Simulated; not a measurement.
# Honeycomb InAs monolayer in a perpendicular field

Aim: how the honeycomb InAs monolayer screens a field along its normal, and what the field does to its bands. A positive field points along +c.

Program: an electronic-structure code. Level of theory: plane-wave DFT, PBE-D3(BJ), built-in PAW. Results are calculated unless marked as measured.

### 1. The structure

The cell holds 2 atoms: 1 As and 1 In. Its edges and angles: a = 4.360 Å, b = 4.360 Å, c = 32.360 Å, α = 90.0°, β = 90.0°, γ = 120.0°. Vacuum lies along c.

### 2. Relaxing the slab

The starting cell is a guess, so the in-plane lattice and the atoms are relaxed first, with the slab cut off from its images along the normal.

File input.yaml:

```yaml
crystal:
  lattice:
    - [4.36, 0.0, 0.0]
    - [-2.18, 3.7758707605, 0.0]
    - [0.0, 0.0, 32.3600000015]
  atoms:
    - { symbol: As, position: [0.6666666667, 0.3333333333, 0.4898022249] }
    - { symbol: In, position: [0.3333333333, 0.6666666667, 0.5101977751] }
  periodic: [true, true, false]
kpoints:
  mp_grid: { grid: [12, 12, 1] }
hamiltonian:
  xc: pbe
  dispersion: d3bj
scf:
  occupations: { method: fermi_dirac, width: 0.05 }
  convergence: { dr2_threshold: 1.0e-09 }
relax:
  f_tol: 0.004
  max_steps: 90
  cell: {}
output:
  write_potential: true
  write_density: true
  volumetric_format: npy
```

The run is started by

```
$ dft run input.yaml --threads 2 --pin off --max-ram 3072MiB --backend cpu --events-out ev --progress --plain --runs-dir out
```

Numbers of over 12 decimals in the logs are rounded to 6 here.

Output:

```text
Warning: relax.cell: scf.convergence.dr2_threshold = 1e-9 eV is looser than the 1.76001182579e-10 eV advised for a relaxation that steers and ends on the stress (1e-10 eV for each atom of the cell: 2, times the square of relax.cell.stress_2d_tol = 0.05 N/m over 10.7 Å (the atoms' height at the walk's start and 5 Å past either face), 4.690e-2 GPa, over a crystal's default 0.05). What an SCF threshold leaves in a stress goes as its square root, and in the free energy as the threshold itself, and one threshold admits the most on a small cell: [figures from the program's tests cut] Set scf.convergence.dr2_threshold to 1.76001182579e-10 eV or tighter. [rest of the remark cut]
Engine: dft, aarch64-unknown-linux-gnu
Pseudopotentials: kind: paw
Pseudopotential: As, paw, valence charge 15, recommended cutoff 420 eV (normal), As.paw
Pseudopotential: In, paw, valence charge 13, recommended cutoff 420 eV (normal), In.paw
Functional definition: PBE
  parameter kappa = 0.804
  parameter beta = 0.066725
  exchange = pbe_x(kappa = kappa, mu = beta*pi^2/3)
  correlation = pbe_c(beta = beta)
Crystal: 2 atoms, lattice volume = 532.736 Å³
Basis set: ecut = 420 eV, 10507 PW (Γ), exchange–correlation on 60×60×450 points (8 copies of the dense FFT grid, shifted against one another)
Bands: 18, of which v1, the nominal top of the filled ones, is band 14 counted from 1 (13 counted from 0)
Symmetry: 6 space group operations
Space group: P3m1 (ITA 156), of the structure as read, at distance tolerance 8.1e-5 Å
k-points: 19 of 144 (time reversal used)
Non-local potential: As, projectors of the file, l = 0: 2, l = 1: 2, l = 2: 3, l = 3: 1
Non-local potential: In, projectors of the file, l = 0: 2, l = 1: 2, l = 2: 2, l = 3: 2
PAW form: soft (Blöchl's): semilocal exchange-correlation on the pseudo side does not see the compensation charge
PAW one-centre angular grid: As, 590 points (default); XC on 64 Gauss nodes
PAW one-centre angular grid: In, 590 points (default); XC on 64 Gauss nodes
Initial density: superposition of atomic densities (neutral atoms: chi_scale 0, normalization atom), corrected by the library's trained network
Initial wavefunctions: pseudopotential atomic-orbital guess
Functional: x = pbe(κ = 0.804, μ = 0.219515), c = pbe(β = 0.066725)
SCF iter   1: F=—  HF=-10453.926048 eV  |F-HF|=—  |Δ(HF+E_count)|=         —  Δρ=1.32e-3  dr2=1.51e-2  ethr=1.77e-3  ⟨swp⟩=10.1  Hψ=2381  notcnv=0
preconditioner: auto → Resta (q_TF=auto, 1.670 Å⁻¹)  ε∞=1.3  [insulator: Δε(μ)=0.758 eV  Ē_g=13.574 eV  σ=0.050 eV  W_gap=1.00  n_scr=22 (ndim 8)  ℏωp=6.8 eV  f_vac=0.841  D(μ)=0.00/eV (n_scr^D=0)  ε∞_Penn≈1.3  vacuum switching on, ρ_ref=1.3e-2 e/Å³]
SCF iter   2: F=—  HF=-10453.927822 eV  |F-HF|=—  |Δ(HF+E_count)|=   1.77e-3  Δρ=5.68e-4  dr2=4.61e-3  ethr=5.38e-5  ⟨swp⟩=3.5  Hψ=793  notcnv=0
SCF iter   3: F=—  HF=-10453.929316 eV  |F-HF|=—  |Δ(HF+E_count)|=   1.49e-3  Δρ=4.13e-4  dr2=5.10e-3  ethr=1.65e-5  ⟨swp⟩=2.7  Hψ=631  notcnv=0
SCF iter   4: F=—  HF=-10453.928959 eV  |F-HF|=—  |Δ(HF+E_count)|=   3.57e-4  Δρ=1.33e-4  dr2=1.20e-4  ethr=1.65e-5  ⟨swp⟩=3.1  Hψ=538  notcnv=0
SCF iter   5: F=—  HF=-10453.929179 eV  |F-HF|=—  |Δ(HF+E_count)|=   2.20e-4  Δρ=3.03e-5  dr2=6.24e-6  ethr=4.30e-7  ⟨swp⟩=3.3  Hψ=697  notcnv=0
SCF iter   6: F=—  HF=-10453.929192 eV  |F-HF|=—  |Δ(HF+E_count)|=   1.30e-5  Δρ=1.00e-5  dr2=5.02e-7  ethr=2.23e-8  ⟨swp⟩=3.5  Hψ=759  notcnv=0
SCF iter   7: F=—  HF=-10453.929207 eV  |F-HF|=—  |Δ(HF+E_count)|=   1.53e-5  Δρ=3.18e-6  dr2=5.48e-8  ethr=1.79e-9  ⟨swp⟩=2.6  Hψ=685  notcnv=0
SCF iter   8: F=—  HF=-10453.929207 eV  |F-HF|=—  |Δ(HF+E_count)|=   1.33e-8  Δρ=7.25e-7  dr2=3.62e-9  ethr=1.96e-10  ⟨swp⟩=3.1  Hψ=734  notcnv=0
SCF iter   9: F=-10453.929207 eV  HF=-10453.929207 eV  |F-HF|=8.99e-10  |Δ(HF+E_count)|=   2.26e-8  Δρ=2.75e-7  dr2=4.20e-10  ethr=3.57e-12  ⟨swp⟩=10.9  Hψ=2247  notcnv=0
SCF 1 converged in 9 iterations: F = -10453.929207 eV  dr2 = 4.20e-10
  greatest PAW one-centre occupation: 0.999 electrons in one spin orbital (limit 2), on the As atom at site 0 (counted from 0), in its partial waves of l = 2
relax step   1: F+E_penalty+E_count = -10453.92920693 eV  Δ(F+E_penalty+E_count) = +0.000e0 eV  max|allowed force component| = 1.627e-2 eV/Å  Δτ_max = 0.0000 Å  P = -0.305 N/m  Ω = 532.736 Å³  fix = [c, alpha, beta]  reactions: c +0.000 N/m  (9 SCF iters, accepted)
Crystal: 2 atoms, lattice volume = 529.272 Å³
Basis set: ecut = 420 eV, 10435 PW (Γ), exchange–correlation on 60×60×450 points (8 copies of the dense FFT grid, shifted against one another)
Initial density: handed on by an earlier stage of this run
Initial wavefunctions: those handed on with the density
iter 1 solved again at ethr=9.00e-7 eV; its pass at ethr=3.10e-3 eV (dr2=2.52e-4 eV) is discarded
SCF iter   1: F=—  HF=-10453.930719 eV  |F-HF|=—  |Δ(HF+E_count)|=         —  Δρ=1.17e-4  dr2=2.26e-4  ethr=9.00e-7  ⟨swp⟩=3.1  Hψ=2371  notcnv=0
preconditioner: auto → Resta (q_TF=auto, 1.672 Å⁻¹)  ε∞=1.3  [insulator: Δε(μ)=0.837 eV  Ē_g=13.661 eV  σ=0.050 eV  W_gap=1.00  n_scr=22 (ndim 8)  ℏωp=6.8 eV  f_vac=0.839  D(μ)=0.00/eV (n_scr^D=0)  ε∞_Penn≈1.3  vacuum switching on, ρ_ref=1.4e-2 e/Å³]
SCF iter   2: F=—  HF=-10453.930690 eV  |F-HF|=—  |Δ(HF+E_count)|=   2.91e-5  Δρ=7.89e-5  dr2=1.68e-4  ethr=8.06e-7  ⟨swp⟩=2.6  Hψ=542  notcnv=0
SCF iter   3: F=—  HF=-10453.930663 eV  |F-HF|=—  |Δ(HF+E_count)|=   2.73e-5  Δρ=3.37e-5  dr2=1.84e-5  ethr=6.01e-7  ⟨swp⟩=3.1  Hψ=527  notcnv=0
SCF iter   4: F=—  HF=-10453.930658 eV  |F-HF|=—  |Δ(HF+E_count)|=   4.85e-6  Δρ=1.33e-5  dr2=9.91e-7  ethr=6.57e-8  ⟨swp⟩=2.4  Hψ=481  notcnv=0
SCF iter   5: F=—  HF=-10453.930673 eV  |F-HF|=—  |Δ(HF+E_count)|=   1.57e-5  Δρ=3.80e-6  dr2=7.49e-8  ethr=3.54e-9  ⟨swp⟩=2.6  Hψ=541  notcnv=0
SCF iter   6: F=—  HF=-10453.930674 eV  |F-HF|=—  |Δ(HF+E_count)|=   4.30e-8  Δρ=7.23e-7  dr2=2.50e-9  ethr=2.68e-10  ⟨swp⟩=3.1  Hψ=651  notcnv=0
SCF iter   7: F=-10453.930674 eV  HF=-10453.930674 eV  |F-HF|=7.19e-10  |Δ(HF+E_count)|=   2.53e-9  Δρ=1.93e-7  dr2=3.53e-10  ethr=3.57e-12  ⟨swp⟩=10.5  Hψ=2292  notcnv=0
SCF 2 converged in 7 iterations: F = -10453.930674 eV  dr2 = 3.53e-10
relax step   2: F+E_penalty+E_count = -10453.93067352 eV  Δ(F+E_penalty+E_count) = -1.467e-3 eV  max|allowed force component| = 1.358e-4 eV/Å  Δτ_max = 0.0010 Å  P = -0.115 N/m  Ω = 529.272 Å³  energy of the carried Pulay correction = +7.420e-5 eV  fix = [c, alpha, beta]  reactions: c -0.000 N/m  (7 SCF iters, accepted)
Crystal: 2 atoms, lattice volume = 526.729 Å³
Basis set: ecut = 420 eV, 10351 PW (Γ), exchange–correlation on 60×60×450 points (8 copies of the dense FFT grid, shifted against one another)
iter 1 solved again at ethr=6.96e-7 eV; its pass at ethr=3.10e-3 eV (dr2=1.95e-4 eV) is discarded
SCF iter   1: F=—  HF=-10453.931002 eV  |F-HF|=—  |Δ(HF+E_count)|=         —  Δρ=1.16e-4  dr2=1.73e-4  ethr=6.96e-7  ⟨swp⟩=3.0  Hψ=2458  notcnv=0
preconditioner: auto → none  [insulator: Δε(μ)=0.865 eV  Ē_g=13.666 eV  σ=0.050 eV  W_gap=1.00  n_scr=16 (ndim 8)  ℏωp=6.9 eV  f_vac=0.839  D(μ)=0.00/eV (n_scr^D=0)  ε∞_Penn≈1.3]
SCF iter   2: F=—  HF=-10453.930982 eV  |F-HF|=—  |Δ(HF+E_count)|=   1.93e-5  Δρ=8.94e-5  dr2=1.92e-4  ethr=6.19e-7  ⟨swp⟩=2.8  Hψ=539  notcnv=0
SCF iter   3: F=—  HF=-10453.930956 eV  |F-HF|=—  |Δ(HF+E_count)|=   2.68e-5  Δρ=4.04e-5  dr2=3.60e-5  ethr=6.19e-7  ⟨swp⟩=3.2  Hψ=560  notcnv=0
SCF iter   4: F=—  HF=-10453.930948 eV  |F-HF|=—  |Δ(HF+E_count)|=   8.01e-6  Δρ=1.60e-5  dr2=2.64e-6  ethr=1.29e-7  ⟨swp⟩=2.0  Hψ=436  notcnv=0
SCF iter   5: F=—  HF=-10453.930961 eV  |F-HF|=—  |Δ(HF+E_count)|=   1.37e-5  Δρ=4.92e-6  dr2=2.44e-7  ethr=9.42e-9  ⟨swp⟩=2.1  Hψ=508  notcnv=0
SCF iter   6: F=—  HF=-10453.930961 eV  |F-HF|=—  |Δ(HF+E_count)|=   1.23e-8  Δρ=7.71e-7  dr2=1.94e-9  ethr=8.72e-10  ⟨swp⟩=2.9  Hψ=559  notcnv=0
SCF iter   7: F=-10453.930961 eV  HF=-10453.930961 eV  |F-HF|=3.09e-11  |Δ(HF+E_count)|=   1.63e-9  Δρ=1.68e-7  dr2=1.28e-10  ethr=3.57e-12  ⟨swp⟩=11.0  Hψ=2436  notcnv=0
SCF 3 converged in 7 iterations: F = -10453.930961 eV  dr2 = 1.28e-10
relax step   3: F+E_penalty+E_count = -10453.93096139 eV  Δ(F+E_penalty+E_count) = -2.879e-4 eV  max|allowed force component| = 9.786e-3 eV/Å  Δτ_max = 0.0053 Å  P = -0.001 N/m  Ω = 526.729 Å³  energy of the carried Pulay correction = +1.290e-4 eV  fix = [c, alpha, beta]  reactions: c -0.000 N/m  (7 SCF iters, accepted)
[...]
relax step   4: F+E_penalty+E_count = -10453.93096364 eV  Δ(F+E_penalty+E_count) = -2.245e-6 eV  max|allowed force component| = 9.078e-3 eV/Å  Δτ_max = 0.0040 Å  P = +0.020 N/m  Ω = 526.829 Å³  energy of the carried Pulay correction = +1.268e-4 eV  fix = [c, alpha, beta]  reactions: c +0.000 N/m  (6 SCF iters, accepted)
[...]
relax step   5: F+E_penalty+E_count = -10453.93097829 eV  Δ(F+E_penalty+E_count) = -1.465e-5 eV  max|allowed force component| = 4.332e-5 eV/Å  Δτ_max = 0.0016 Å  P = -0.000 N/m  Ω = 526.977 Å³  energy of the carried Pulay correction = +1.236e-4 eV  fix = [c, alpha, beta]  reactions: c -0.000 N/m  (7 SCF iters, accepted)
Initial wavefunctions: pseudopotential atomic-orbital guess (no wavefunctions were taken with the density)
iter 1 solved again at ethr=1.53e-7 eV; its pass at ethr=3.10e-3 eV (dr2=4.28e-5 eV) is discarded
SCF iter   1: F=—  HF=-10453.930837 eV  |F-HF|=—  |Δ(HF+E_count)|=         —  Δρ=5.45e-6  dr2=3.01e-8  ethr=1.53e-7  ⟨swp⟩=5.9  Hψ=3744  notcnv=0
preconditioner: auto → none  [insulator: Δε(μ)=0.857 eV  Ē_g=13.664 eV  σ=0.050 eV  W_gap=1.00  n_scr=16 (ndim 8)  ℏωp=6.9 eV  f_vac=0.839  D(μ)=0.00/eV (n_scr^D=0)  ε∞_Penn≈1.3]
SCF iter   2: F=—  HF=-10453.930853 eV  |F-HF|=—  |Δ(HF+E_count)|=   1.59e-5  Δρ=2.49e-6  dr2=7.85e-9  ethr=1.07e-10  ⟨swp⟩=3.4  Hψ=822  notcnv=0
SCF iter   3: F=—  HF=-10453.930853 eV  |F-HF|=—  |Δ(HF+E_count)|=   8.81e-9  Δρ=8.82e-7  dr2=1.14e-8  ethr=2.80e-11  ⟨swp⟩=3.1  Hψ=571  notcnv=0
SCF iter   4: F=—  HF=-10453.930853 eV  |F-HF|=—  |Δ(HF+E_count)|=  6.86e-10  Δρ=5.08e-7  dr2=4.24e-9  ethr=2.80e-11  ⟨swp⟩=2.3  Hψ=527  notcnv=0
SCF iter   5: F=-10453.930853 eV  HF=-10453.930853 eV  |F-HF|=1.91e-10  |Δ(HF+E_count)|=  4.06e-10  Δρ=1.74e-7  dr2=3.31e-10  ethr=3.57e-12  ⟨swp⟩=12.4  Hψ=2772  notcnv=0
SCF 6 converged in 5 iterations: F = -10453.930853 eV  dr2 = 3.31e-10
relax step   6: F+E_penalty+E_count = -10453.93085260 eV  Δ(F+E_penalty+E_count) = +1.257e-4 eV  max|allowed force component| = 6.179e-5 eV/Å  Δτ_max = 0.0000 Å  P = +0.000 N/m  Ω = 526.977 Å³  fix = [c, alpha, beta]  reactions: c +0.000 N/m  stress off target by 2.00e-5 N/m on what of the cell is left free  SCF on the basis re-selected at this cell (its energy is not comparable with the rows above)  (5 SCF iters)
basis re-selected at this cell: Δ(F+E_penalty+E_count) = +1.257e-4 eV, ΔP = +0.000 N/m vs the last step (what re-selecting the basis moved, of the pressure what is left beyond the Pulay correction that the steps carried, after the strain that the cell walked since its last selection, with what the two solves' SCF thresholds leave and, on support functions, any second-order correction that the steps lacked; it is no m [...]
SCF converged after 5 iterations
Free energy (F): -10453.930853 eV
Harris-Foulkes:  -10453.930853 eV  (|F-HF|=1.91e-10)
Internal energy: -10453.930847 eV  (E = F + TS)
E sigma→0 (E₀):  -10453.930850 eV
Entropy (-TS):   -0.000006 eV (-0.003 meV/atom)
Fermi energy:    -4.538664 eV
--- Per-component energies (eV) ---
  E_band       = -655.326181
  E_kinetic    = 344.104837
  E_local      = -35359.134576  (includes V_loc(G=0)·N_el)
  E_nonlocal   = -303.948409
  E_hartree    = 17455.197287
  E_xc         = -293.434526
  E_vxc        = -176.895216  (∫ρ·V_xc dr)
  E_paw        = -5989.164244  (= ΣΔE_a)
  E_vpaw       = -69.847723  (= ΣTr[D̂ρ^β])
  E_aug_tail   = 0.000034  (compensation charges beyond the density's cutoff)
  E_ewald      = 13692.715064
  E_disp       = -0.266315  (pairwise vdW)
  E_smearing   = -0.000006  (= −TS)
  E_closure    = -0.000000  (closes the sum)
  Σ components = -10453.930853   (vs F -10453.930853, Δ=0.00e0)
--- Forces (eV/Å), atoms counted from 1 ---
  atom   1  As     0.00000000     0.00000000    -0.00005823
  atom   2  In     0.00000000    -0.00000000     0.00006536
  max |Σ_I F_I| component: 7.13e-6 eV/Å
--- 2D stress c σ (N/m, compression-positive) ---
        0.000020      -0.000000       0.000000
       -0.000000       0.000020       0.000000
        0.000000       0.000000       0.000000
  P = ½ c Tr σ = 0.0000 N/m
--- Band table (eV; the first three rows and the last of 19) ---
  k-point 0: bands = [... 10 lower, -15.4007, -7.2830, -5.0037, -5.0037, -4.1472, -1.8120, -0.3657, -0.0025]
  k-point 1: bands = [... 10 lower, -15.3473, -7.3411, -5.6208, -5.1164, -3.5242, -1.7355, -0.3046, -0.1843]
  k-point 2: bands = [... 10 lower, -15.1926, -7.7020, -6.1433, -5.3915, -2.9123, -1.6047, -0.3448, -0.0460]
  k-point 18: bands = [... 10 lower, -14.1464, -10.0104, -7.5726, -5.0435, -3.2191, 0.0846, 0.7357, 1.2109]
  the weakly bound empty levels are not read free of the cell's end (no_gap_told)
--- Relaxed structure (5 steps of the walk, 5 accepted, 1 SCFs on fresh bases) ---
  F+E_penalty+E_count = -10453.93085260 eV   max|allowed force component| = 6.179e-5 eV/Å   (the final SCF, on the basis selected at the relaxed cell)
  cell:  # Å, volume = 526.9774 Å³
    - [4.336371, 0, 0]
    - [-2.168185, 3.755407, 0]
    - [0, 0, 32.3600000015]
  atoms:
    - { symbol: As, position: [0.666667, 0.333333, 0.489681] }
    - { symbol: In, position: [0.333333, 0.666667, 0.510319] }
```

Wall time 50 s (2 threads of Arm Neoverse V1, shared host); peak memory 0.69 GiB; 99 s of CPU time.

Relaxation path:

```
step  energy less that of the first step (eV)  largest force component (eV/Å)  volume (Å³)
   1                                   0.0000                          0.0163       532.74
   2                                  -0.0015                          0.0001       529.27
   3                                  -0.0018                          0.0098       526.73
   4                                  -0.0018                          0.0091       526.83
   5                                  -0.0018                          0.0000       526.98
  6*                                  -0.0016                          0.0001       526.98
```

Relaxation steps marked * repeat the geometry before them on a plane-wave basis chosen anew for their cell, so energy and pressure can jump there.

The run keeps the 6 symmetry operations that it works with, so distortions that break them were not tested.

```
cell as run  before  after  change
      a (Å)   4.360  4.336  -0.5 %
      b (Å)   4.360  4.336  -0.5 %
```

The relaxed structure:

```
As In
1.0
     4.33637    0.00000    0.00000
    -2.16819    3.75541    0.00000
     0.00000    0.00000   32.36000
As In
1 1
Direct
  0.66667 0.33333 0.48968
  0.33333 0.66667 0.51032
```

The lattice constant a goes from 4.360 to 4.336 Å.

(Continued in part 2 of 3.)

[Logs are printed without paths, hosts, clocks, repeated set-up lines and the standing remarks that a program may print on its own settings, such as how far it seeks lower states.]

[Hosts, paths, dates, database ids (printed as entryN), source tags and the programs' standing remarks are cut or masked in the printed files.]

[Maps of the electrostatic potential energy from the program leave out the sawtooth potential of an applied field or a dipole correction, so their vacuum need not be flat; planar profiles and work functions include it.]
